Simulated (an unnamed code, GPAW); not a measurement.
# A 3-layer slab of V(100): converging a work function

Wanted: a convergence study on the slab a 3-layer slab of V(100).

Program: GPAW 26.7.0 and the unnamed code. Level of theory: unnamed-code plane waves; slab in vacuum with a dipole correction, relaxation, in the first sound run; inputs show where later runs differ. Results are calculated unless marked as measured.

**1. Set-up**

The cell holds 3 atoms: 3 V. Cell: a = 3.020 Å, b = 3.020 Å, c = 17.020 Å, α = 90.0°, β = 90.0°, γ = 90.0°. Vacuum lies along c.

**2. Relaxation**

The atoms are relaxed first, since the surface dipole, and with it the work function, follows the positions of the outer layers. The lowest 1 atoms are held at bulk positions and keep their forces.

Input file input.yaml:

```yaml
crystal:
  lattice:
    - [3.02, 0.0, 0.0]
    - [0.0, 3.02, 0.0]
    - [0.0, 0.0, 17.02]
  atoms:
    - { symbol: V, position: [0.0, 0.0, 0.4112808461] }
    - { symbol: V, position: [0.5, 0.5, 0.5] }
    - { symbol: V, position: [0.0, 0.0, 0.5887191539] }
kpoints:
  mp_grid: { grid: [10, 10, 1] }
hamiltonian:
  xc: pbe
scf:
  occupations: { method: fermi_dirac, width: 0.1 }
efield:
  axis: 3
  dipole_correction: true
  ramp_width: 0.05
relax:
  f_tol: 0.02
  max_steps: 60
  constraints: [{ sites: [0] }]
output:
  write_potential: true
  write_density: true
  volumetric_format: npy
```

Started as:

```sh
$ dft run input.yaml --threads 4 --pin off --max-ram 8192MiB --backend cpu --events-out ev --progress --plain --runs-dir out
```

Numbers of over 12 decimals in the logs are rounded to 6 here.

Log:

```text
Engine: dft, x86_64-unknown-linux-gnu
Pseudopotentials: kind: paw
Pseudopotential: V, paw, valence charge 13, recommended cutoff 420 eV (normal), V.paw
Functional definition: PBE
  parameter kappa = 0.804
  parameter beta = 0.066725
  exchange = pbe_x(kappa = kappa, mu = beta*pi^2/3)
  correlation = pbe_c(beta = beta)
Crystal: 3 atoms, lattice volume = 155.229 Å³
Basis set: ecut = 420 eV, 2985 PW (Γ), exchange–correlation on 48×48×240 points (8 copies of the dense FFT grid, shifted against one another)
Bands: 24, of which v1, the nominal top of the filled ones, is band 20 counted from 1 (19 counted from 0)
Symmetry: 8 space group operations
k-points: 21 of 100
Non-local potential: V, projectors of the file, l = 0: 3, l = 1: 2, l = 2: 3, l = 3: 1
PAW form: soft (Blöchl's): semilocal exchange-correlation on the pseudo side does not see the compensation charge
PAW one-centre angular grid: V, 590 points (default); XC on 64 Gauss nodes
Initial density: superposition of atomic densities (neutral atoms: chi_scale 0, normalization atom), corrected by the library's trained network
Initial wavefunctions: pseudopotential atomic-orbital guess
Functional: x = pbe(κ = 0.804, μ = 0.219515), c = pbe(β = 0.066725)
SCF iter   1: F=—  HF=-8734.172733 eV  |F-HF|=—  |Δ(HF+E_count)|=         —  Δρ=6.23e-3  dr2=8.60e-2  ethr=1.77e-3  p=0.000 e·Å  D=1.31e-13 V/Å  ΔV_dip=-0.00 eV  dr2_dipole=1.98e-8  V_vac-E_F(+/−)=3.70/3.69 eV  ⟨swp⟩=5.9  Hψ=4617  notcnv=0
efield: sawtooth ramp at fractional position 0.9750 (placed from the atoms, in the widest stretch of the axis that holds none; the zero of the levels goes with the place), width 0.0500; the density the first Hamiltonian is built on has a dipole p = 0.000 e·Å; the dipole correction subtracts the counter field D = 1.31e-13 V/Å, which shifts the + side's vacuum level by -0.00 eV against the − side's; the planar-averaged density in the ramp window peaks in size at 8.4e-5 e/Å³
automatic band count: the SCF goes on with 28 bands, as 24 were too few: the levels above may hold too much charge
preconditioner: auto → LDOS  [metal: Δε(μ)=0.021 eV  Ē_g=2.895 eV  σ=0.100 eV  W_gap=0.05  n_scr=22 (ndim 8)  ℏωp=11.5 eV  f_vac=0.597  D(μ)=6.13/eV (n_scr^D=50)  β→1.0]
SCF iter   2: F=—  HF=-8734.174677 eV  |F-HF|=—  |Δ(HF+E_count)|=   1.94e-3  Δρ=4.18e-3  dr2=3.22e-2  ethr=2.21e-4  p=-0.000 e·Å  D=-9.00e-6 V/Å  ΔV_dip=0.00 eV  dr2_dipole=9.04e-8  V_vac-E_F(+/−)=3.75/3.75 eV  ⟨swp⟩=2.1  Hψ=1075  notcnv=0
SCF iter   3: F=—  HF=-8734.173700 eV  |F-HF|=—  |Δ(HF+E_count)|=   9.77e-4  Δρ=1.08e-3  dr2=3.33e-3  ethr=8.26e-5  p=-0.000 e·Å  D=-2.77e-6 V/Å  ΔV_dip=0.00 eV  dr2_dipole=1.06e-9  V_vac-E_F(+/−)=3.76/3.76 eV  ⟨swp⟩=2.0  Hψ=837  notcnv=0
SCF iter   4: F=—  HF=-8734.173772 eV  |F-HF|=—  |Δ(HF+E_count)|=   7.22e-5  Δρ=3.74e-4  dr2=3.49e-4  ethr=8.54e-6  p=-0.000 e·Å  D=-1.90e-6 V/Å  ΔV_dip=0.00 eV  dr2_dipole=4.01e-9  V_vac-E_F(+/−)=3.78/3.78 eV  ⟨swp⟩=2.0  Hψ=677  notcnv=0
SCF iter   5: F=—  HF=-8734.173737 eV  |F-HF|=—  |Δ(HF+E_count)|=   3.45e-5  Δρ=9.43e-5  dr2=5.48e-5  ethr=8.96e-7  p=-0.000 e·Å  D=-9.43e-7 V/Å  ΔV_dip=0.00 eV  dr2_dipole=9.12e-10  V_vac-E_F(+/−)=3.79/3.79 eV  ⟨swp⟩=2.0  Hψ=669  notcnv=0
SCF iter   6: F=-8734.173737 eV  HF=-8734.173738 eV  |F-HF|=1.05e-6  |Δ(HF+E_count)|=   3.26e-7  Δρ=3.85e-5  dr2=3.12e-6  ethr=2.56e-8  p=0.000 e·Å  D=4.04e-7 V/Å  ΔV_dip=-0.00 eV  dr2_dipole=1.36e-13  V_vac-E_F(+/−)=3.81/3.81 eV  ⟨swp⟩=11.1  Hψ=4863  notcnv=0
SCF 1 converged in 6 iterations: F = -8734.173737 eV  dr2 = 3.12e-6
  Residual-converged pass: ⟨swp⟩=1.3  Hψ=678  notcnv=0  max |occ|·‖R‖ = 7.1e-9 eV (tolerance 1.0e-8 eV)  dr2=3.12e-6  dr2_onsite=3.72e-7  max |Δocc| = 1.8e-12
  greatest PAW one-centre occupation: 1.000 electrons in one spin orbital (limit 2), on the V atom at site 1 (counted from 0), in its partial waves of l = 0
relax step   1: F+E_penalty+E_count = -8734.17373665 eV  Δ(F+E_penalty+E_count) = +0.000e0 eV  max|allowed force component| = 1.348e0 eV/Å  Δτ_max = 0.0000 Å  (6 SCF iters, dr2 threshold 1.00e-5 eV, accepted)
Bands: 28, of which v1, the nominal top of the filled ones, is band 20 counted from 1 (19 counted from 0)
Initial density: handed on by an earlier stage of this run
Initial wavefunctions: those handed on with the density
SCF iter   1: F=—  HF=-8734.629889 eV  |F-HF|=—  |Δ(HF+E_count)|=         —  Δρ=3.50e-2  dr2=7.74e0  ethr=3.10e-3  p=-0.000 e·Å  D=-4.82e-7 V/Å  ΔV_dip=0.00 eV  dr2_dipole=1.46e0  V_vac-E_F(+/−)=3.91/3.91 eV  ⟨swp⟩=4.9  Hψ=1802  notcnv=0
efield: sawtooth ramp at fractional position 0.9750 (handed on by an earlier solve), width 0.0500; the density the first Hamiltonian is built on has a dipole p = -0.000 e·Å; the dipole correction subtracts the counter field D = -4.82e-7 V/Å, which shifts the + side's vacuum level by +0.00 eV against the − side's; the planar-averaged density in the ramp window peaks in size at 6.8e-6 e/Å³
preconditioner: auto → LDOS  [metal: Δε(μ)=0.029 eV  Ē_g=3.119 eV  σ=0.100 eV  W_gap=0.07  n_scr=22 (ndim 8)  ℏωp=11.5 eV  f_vac=0.610  D(μ)=4.39/eV (n_scr^D=32)  β→1.0]
SCF iter   2: F=—  HF=-8734.599165 eV  |F-HF|=—  |Δ(HF+E_count)|=   3.07e-2  Δρ=4.02e-2  dr2=7.59e0  ethr=3.10e-3  p=0.029 e·Å  D=3.39e-2 V/Å  ΔV_dip=-0.58 eV  dr2_dipole=1.27e0  V_vac-E_F(+/−)=3.32/3.90 eV  ⟨swp⟩=2.0  Hψ=1050  notcnv=0
SCF iter   3: F=—  HF=-8734.401248 eV  |F-HF|=—  |Δ(HF+E_count)|=   1.98e-1  Δρ=2.28e-3  dr2=1.23e-2  ethr=3.10e-3  p=0.014 e·Å  D=1.59e-2 V/Å  ΔV_dip=-0.27 eV  dr2_dipole=3.53e-3  V_vac-E_F(+/−)=3.57/3.84 eV  ⟨swp⟩=2.1  Hψ=907  notcnv=0
SCF iter   4: F=—  HF=-8734.401566 eV  |F-HF|=—  |Δ(HF+E_count)|=   3.18e-4  Δρ=1.24e-3  dr2=4.30e-3  ethr=3.16e-5  p=0.009 e·Å  D=1.05e-2 V/Å  ΔV_dip=-0.18 eV  dr2_dipole=1.49e-3  V_vac-E_F(+/−)=3.64/3.82 eV  ⟨swp⟩=3.0  Hψ=1344  notcnv=0
SCF iter   5: F=—  HF=-8734.401625 eV  |F-HF|=—  |Δ(HF+E_count)|=   5.88e-5  Δρ=6.53e-4  dr2=1.80e-3  ethr=1.10e-5  p=0.006 e·Å  D=7.28e-3 V/Å  ΔV_dip=-0.12 eV  dr2_dipole=6.45e-4  V_vac-E_F(+/−)=3.67/3.79 eV  ⟨swp⟩=2.0  Hψ=711  notcnv=0
SCF iter   6: F=—  HF=-8734.401651 eV  |F-HF|=—  |Δ(HF+E_count)|=   2.55e-5  Δρ=1.74e-4  dr2=8.10e-5  ethr=2.56e-7  p=0.003 e·Å  D=4.02e-3 V/Å  ΔV_dip=-0.07 eV  dr2_dipole=8.40e-6  V_vac-E_F(+/−)=3.70/3.77 eV  ⟨swp⟩=11.1  Hψ=4793  notcnv=0
SCF iter   7: F=-8734.401646 eV  HF=-8734.401659 eV  |F-HF|=1.38e-5  |Δ(HF+E_count)|=   8.63e-6  Δρ=7.96e-5  dr2=2.41e-5  ethr=2.08e-7  p=0.002 e·Å  D=2.30e-3 V/Å  ΔV_dip=-0.04 eV  dr2_dipole=9.96e-8  V_vac-E_F(+/−)=3.72/3.75 eV  ⟨swp⟩=11.7  Hψ=4976  notcnv=0
[...]
SCF iter   2: F=—  HF=-8734.876073 eV  |F-HF|=—  |Δ(HF+E_count)|=   6.02e-2  Δρ=5.77e-2  dr2=1.35e1  ethr=3.10e-3  p=0.020 e·Å  D=2.31e-2 V/Å  ΔV_dip=-0.39 eV  dr2_dipole=1.93e0  V_vac-E_F(+/−)=3.52/3.91 eV  ⟨swp⟩=2.0  Hψ=1083  notcnv=0
SCF iter   3: F=—  HF=-8734.545619 eV  |F-HF|=—  |Δ(HF+E_count)|=   3.30e-1  Δρ=1.60e-2  dr2=1.16e0  ethr=3.10e-3  p=0.014 e·Å  D=1.67e-2 V/Å  ΔV_dip=-0.28 eV  dr2_dipole=1.92e-1  V_vac-E_F(+/−)=3.55/3.83 eV  ⟨swp⟩=2.0  Hψ=854  notcnv=0
SCF iter   4: F=—  HF=-8734.520158 eV  |F-HF|=—  |Δ(HF+E_count)|=   2.55e-2  Δρ=2.41e-3  dr2=1.02e-2  ethr=2.97e-3  p=0.008 e·Å  D=9.76e-3 V/Å  ΔV_dip=-0.17 eV  dr2_dipole=3.37e-5  V_vac-E_F(+/−)=3.64/3.80 eV  ⟨swp⟩=1.2  Hψ=649  notcnv=0
SCF iter   5: F=—  HF=-8734.518779 eV  |F-HF|=—  |Δ(HF+E_count)|=   1.38e-3  Δρ=1.36e-3  dr2=8.52e-3  ethr=2.62e-5  p=0.006 e·Å  D=6.45e-3 V/Å  ΔV_dip=-0.11 eV  dr2_dipole=2.09e-3  V_vac-E_F(+/−)=3.66/3.77 eV  ⟨swp⟩=2.0  Hψ=856  notcnv=0
SCF iter   6: F=—  HF=-8734.518782 eV  |F-HF|=—  |Δ(HF+E_count)|=   3.29e-6  Δρ=3.44e-4  dr2=3.43e-4  ethr=2.18e-5  p=0.003 e·Å  D=3.43e-3 V/Å  ΔV_dip=-0.06 eV  dr2_dipole=1.60e-6  V_vac-E_F(+/−)=3.68/3.74 eV  ⟨swp⟩=1.5  Hψ=633  notcnv=0
SCF iter   7: F=—  HF=-8734.518823 eV  |F-HF|=—  |Δ(HF+E_count)|=   4.09e-5  Δρ=1.79e-4  dr2=1.22e-4  ethr=8.80e-7  p=0.001 e·Å  D=1.72e-3 V/Å  ΔV_dip=-0.03 eV  dr2_dipole=4.58e-6  V_vac-E_F(+/−)=3.70/3.73 eV  ⟨swp⟩=2.0  Hψ=800  notcnv=0
SCF iter   8: F=-8734.518806 eV  HF=-8734.518829 eV  |F-HF|=2.32e-5  |Δ(HF+E_count)|=   6.70e-6  Δρ=8.88e-5  dr2=2.46e-5  ethr=1.12e-7  p=0.001 e·Å  D=7.77e-4 V/Å  ΔV_dip=-0.01 eV  dr2_dipole=1.40e-6  V_vac-E_F(+/−)=3.71/3.72 eV  ⟨swp⟩=10.7  Hψ=4568  notcnv=0
SCF 3 converged in 8 iterations: F = -8734.518806 eV  dr2 = 2.46e-5
relax step   3: F+E_penalty+E_count = -8734.51880617 eV  Δ(F+E_penalty+E_count) = -1.172e-1 eV  max|allowed force component| = 1.338e-1 eV/Å  Δτ_max = 0.1967 Å  (8 SCF iters, dr2 threshold 4.37e-5 eV, accepted)
[...]
relax step   4: F+E_penalty+E_count = -8734.52142956 eV  Δ(F+E_penalty+E_count) = -2.623e-3 eV  max|allowed force component| = 2.006e-2 eV/Å  Δτ_max = 0.0227 Å  (7 SCF iters, dr2 threshold 1.12e-6 eV, accepted)
SCF iter   1: F=—  HF=-8734.521568 eV  |F-HF|=—  |Δ(HF+E_count)|=         —  Δρ=8.46e-4  dr2=5.10e-3  ethr=2.36e-4  p=0.000 e·Å  D=2.10e-4 V/Å  ΔV_dip=-0.00 eV  dr2_dipole=1.03e-3  V_vac-E_F(+/−)=3.72/3.72 eV  ⟨swp⟩=1.9  Hψ=1014  notcnv=0
efield: sawtooth ramp at fractional position 0.9750 (handed on by an earlier solve), width 0.0500; the density the first Hamiltonian is built on has a dipole p = 0.000 e·Å; the dipole correction subtracts the counter field D = 2.10e-4 V/Å, which shifts the + side's vacuum level by -0.00 eV against the − side's; the planar-averaged density in the ramp window peaks in size at 4.0e-6 e/Å³
preconditioner: auto → LDOS  [metal: Δε(μ)=0.002 eV  Ē_g=3.280 eV  σ=0.100 eV  W_gap=0.00  n_scr=22 (ndim 8)  ℏωp=11.5 eV  f_vac=0.617  D(μ)=3.34/eV (n_scr^D=10)  β→1.0]
SCF iter   2: F=—  HF=-8734.521529 eV  |F-HF|=—  |Δ(HF+E_count)|=   3.88e-5  Δρ=9.36e-4  dr2=4.15e-3  ethr=1.31e-5  p=0.000 e·Å  D=5.01e-4 V/Å  ΔV_dip=-0.01 eV  dr2_dipole=6.76e-4  V_vac-E_F(+/−)=3.71/3.72 eV  ⟨swp⟩=1.0  Hψ=756  notcnv=0
SCF iter   3: F=—  HF=-8734.521431 eV  |F-HF|=—  |Δ(HF+E_count)|=   9.82e-5  Δρ=5.80e-5  dr2=1.51e-5  ethr=1.07e-5  p=0.000 e·Å  D=3.59e-4 V/Å  ΔV_dip=-0.01 eV  dr2_dipole=4.74e-6  V_vac-E_F(+/−)=3.71/3.72 eV  ⟨swp⟩=1.0  Hψ=588  notcnv=0
SCF iter   4: F=—  HF=-8734.521464 eV  |F-HF|=—  |Δ(HF+E_count)|=   3.36e-5  Δρ=4.03e-5  dr2=3.58e-6  ethr=3.88e-8  p=0.000 e·Å  D=1.97e-4 V/Å  ΔV_dip=-0.00 eV  dr2_dipole=7.53e-8  V_vac-E_F(+/−)=3.71/3.72 eV  ⟨swp⟩=2.2  Hψ=828  notcnv=0
SCF iter   5: F=—  HF=-8734.521465 eV  |F-HF|=—  |Δ(HF+E_count)|=   4.06e-7  Δρ=1.60e-5  dr2=9.11e-7  ethr=9.19e-9  p=0.000 e·Å  D=1.02e-4 V/Å  ΔV_dip=-0.00 eV  dr2_dipole=2.19e-7  V_vac-E_F(+/−)=3.72/3.72 eV  ⟨swp⟩=2.0  Hψ=759  notcnv=0
SCF iter   6: F=—  HF=-8734.521465 eV  |F-HF|=—  |Δ(HF+E_count)|=   2.90e-8  Δρ=6.53e-6  dr2=1.30e-7  ethr=2.34e-9  p=0.000 e·Å  D=4.60e-5 V/Å  ΔV_dip=-0.00 eV  dr2_dipole=8.72e-10  V_vac-E_F(+/−)=3.72/3.72 eV  ⟨swp⟩=2.0  Hψ=730  notcnv=0
SCF iter   7: F=-8734.521465 eV  HF=-8734.521465 eV  |F-HF|=7.32e-9  |Δ(HF+E_count)|=   8.17e-9  Δρ=1.49e-6  dr2=8.64e-9  ethr=2.56e-10  p=0.000 e·Å  D=1.32e-5 V/Å  ΔV_dip=-0.00 eV  dr2_dipole=2.16e-11  V_vac-E_F(+/−)=3.72/3.72 eV  ⟨swp⟩=9.3  Hψ=3499  notcnv=0
SCF 5 converged in 7 iterations: F = -8734.521465 eV  dr2 = 8.64e-9
relax step   5: F+E_penalty+E_count = -8734.52146482 eV  Δ(F+E_penalty+E_count) = -3.526e-5 eV  max|allowed force component| = 2.056e-3 eV/Å  Δτ_max = 0.0040 Å  (7 SCF iters, accepted)
NSCF: frozen V_eff on 21 k-points
the band table was solved once a step of the walk had ended and its energy, with any forces and stress, was formed, with the checks that follow a solve (2916 applications of the Hamiltonian). They found nothing against the state; the energy, forces and stress were not computed again (output.eigenvalues in the input reference)
WARN: The output density's exchange-correlation potential varies sharply where the density is thin. Do not read a vacuum level from v_tot or v_xc, or from such a field of the output density. On a cell that repeats whose density bears no net charge and no dipole along the vacuum's axis use v_es (v_loc + v_h of the components); under efield.dipole_correction with no amplitude use v_es + v_field, which holds any externa [...]
SCF converged after 7 iterations
Free energy (F): -8734.521465 eV
Harris-Foulkes:  -8734.521465 eV  (|F-HF|=7.32e-9)
Internal energy: -8734.406448 eV  (E = F + TS)
E sigma→0 (E₀):  -8734.463956 eV
Entropy (-TS):   -0.115017 eV (-38.339 meV/atom)
Fermi energy:    1.810165 eV
Dipole field:    D = 0.000006 V/Å  (p = 0.000005 e·Å, saw-weighted, corrected)
Work function:   Φ+ = 3.7168 eV   Φ− = 3.7169 eV
Levels:          The Fermi level and band energies are counted from a zero that moves with the ramp; work functions are not
--- Per-component energies (eV) ---
  E_band       = -1020.141893
  E_kinetic    = 1005.229611
  E_local      = -28268.863595  (includes V_loc(G=0)·N_el)
  E_nonlocal   = -131.479502
  E_hartree    = 13731.720308
  E_xc         = -387.760312
  E_vxc        = -491.240386  (∫ρ·V_xc dr)
  E_paw        = -3340.615912  (= ΣΔE_a)
  E_vpaw       = -597.228330  (= ΣTr[D̂ρ^β])
  E_aug_tail   = 0.000822  (compensation charges beyond the density's cutoff)
  E_efield     = 0.000000  (sawtooth field / dipole correction)
  E_vefield    = 0.000050  (∫n·V_field dr)
  E_ewald      = 8657.362132
  E_smearing   = -0.115017  (= −TS)
  E_closure    = 0.000000  (closes the sum)
  Σ components = -8734.521465   (vs F -8734.521465, Δ=0.00e0)
--- Forces (eV/Å), atoms counted from 1 ---
  atom   1  V     -0.00000000    -0.00000000    -0.00276285
  atom   2  V      0.00000000    -0.00000000     0.00062523
  atom   3  V      0.00000000     0.00000000     0.00205573
  max |Σ_I F_I| component: 8.19e-5 eV/Å
--- Band table (eV; the first three rows and the last of 21) ---
  k-point 0: bands = [... 16 lower, 0.9585, 1.6806, 1.7405, 2.0229, 2.1452, 2.1452, 2.1727, 2.1727, ... 4 higher]
  k-point 1: bands = [... 16 lower, 0.9333, 1.3925, 1.4504, 1.9964, 2.0685, 2.3181, 2.3657, 2.4837, ... 4 higher]
  k-point 2: bands = [... 16 lower, 0.9839, 1.0048, 1.1375, 1.5878, 2.2264, 2.5467, 2.6071, 3.0328, ... 4 higher]
  k-point 20: bands = [... 16 lower, 0.6294, 0.7367, 0.7367, 2.8828, 2.8828, 2.9790, 3.6340, 3.9759, ... 4 higher]
--- Relaxed structure (5 steps of the walk, 5 accepted, 0 SCFs on fresh bases) ---
  F+E_penalty+E_count = -8734.52146482 eV   max|allowed force component| = 2.056e-3 eV/Å
  atoms:
    - { symbol: V, position: [0.0, 0.0, 0.4112808461] }
    - { symbol: V, position: [0.500000, 0.500000, 0.487601] }
    - { symbol: V, position: [-2.7144338352885667e-17, 0, 0.563929] }
```

The job ended after 6.7 s (4 threads of Intel Xeon Platinum 8375C at 2.90GHz (Ice Lake), shared host; peak memory 0.52 GiB; 25 s of CPU time).

This run has no spin polarisation, although V can carry a moment.

Step by step:

```csv
step,energy less that of the first step (eV),largest force component (eV/Å)
1,0.0000,1.3481
2,-0.2279,0.8366
3,-0.3451,0.1338
4,-0.3477,0.0201
5,-0.3477,0.0021
```

The run keeps the 8 symmetry operations that it works with, so distortions that break them were not tested.

The atoms that moved most (Å):

```csv
atom,dx,dy,dz,length
V3,0.000,0.000,-0.422,0.422
V2,0.000,0.000,-0.211,0.211
```

The relaxed structure:

```xyz
3
Lattice="3.0200 0.0000 0.0000 0.0000 3.0200 0.0000 0.0000 0.0000 17.0200" Properties=species:S:1:pos:R:3
V     0.0000    0.0000    7.0000
V     1.5100    1.5100    8.2990
V     0.0000    0.0000    9.5981
```

Numbers from this step:

```yaml
free_energy: -8734.5215 eV
smearing_term_ts: 0.1150 eV
symmetry_operations: 8
upper_work_function: 3.717 eV
lower_work_function: 3.717 eV
dipole_along_the_normal: 5.21e-6 e·Å
dipole_field: 6.07e-6 V/Å
vacuum_level_above: 5.527 eV
vacuum_level_below: 5.527 eV
```

Electrostatic potential energy of an electron (with the applied field's), less the Fermi level, planar mean against z:

z (Å), electrostatic potential energy of an electron (with the applied field's), less the Fermi level, planar mean (eV) and a bar from the least value:
```
        0        3.7 ##############################
        1        3.7 ##############################
        2        3.7 ##############################
        3        3.7 ##############################
        4        3.7 ##############################
        5        3.3 #############################
        6        0.2 ######################
        7       -9.0 ##
        8       -9.4 ##
        9      -10.2 
       10       -7.1 #######
       11        2.2 ###########################
       12        3.5 ##############################
       13        3.7 ##############################
       14        3.7 ##############################
       15        3.7 ##############################
       16        3.7 ##############################
```

The valence density, planar mean oscillates, so the rows of the table below give means over windows of 1 Å about each position, cut where the curve ends. Its maxima inside the range that stand out by 2 % of the span (Å: e/Å³): 6.9: 1.50, 8.4: 1.53, 9.6: 1.50. Its minima: 7.7: 0.632, 8.9: 0.632.

The valence density, planar mean by z; means over each step:

z (Å), valence density, planar mean (e/Å³) and a bar:
```
        2       0.00 
        3       0.00 
        4       0.00 
        5       0.01 
        6       0.15 ####
        7       1.15 ##############################
        8       1.12 #############################
        9       0.97 #########################
       10       0.82 #####################
       11       0.04 #
       12       0.01 
       13       0.00 
       14       0.00
```

The relaxation lowered the energy of the cell by 0.348 eV.

(Part 1 of 2 ends here.)

[Logs are printed without paths, hosts, clocks, repeated set-up lines and the standing remarks that a program may print on its own settings, such as how far it seeks lower states.]

[Hosts, paths, dates, database ids (printed as entryN), source tags and the programs' standing remarks are cut or masked in the printed files.]
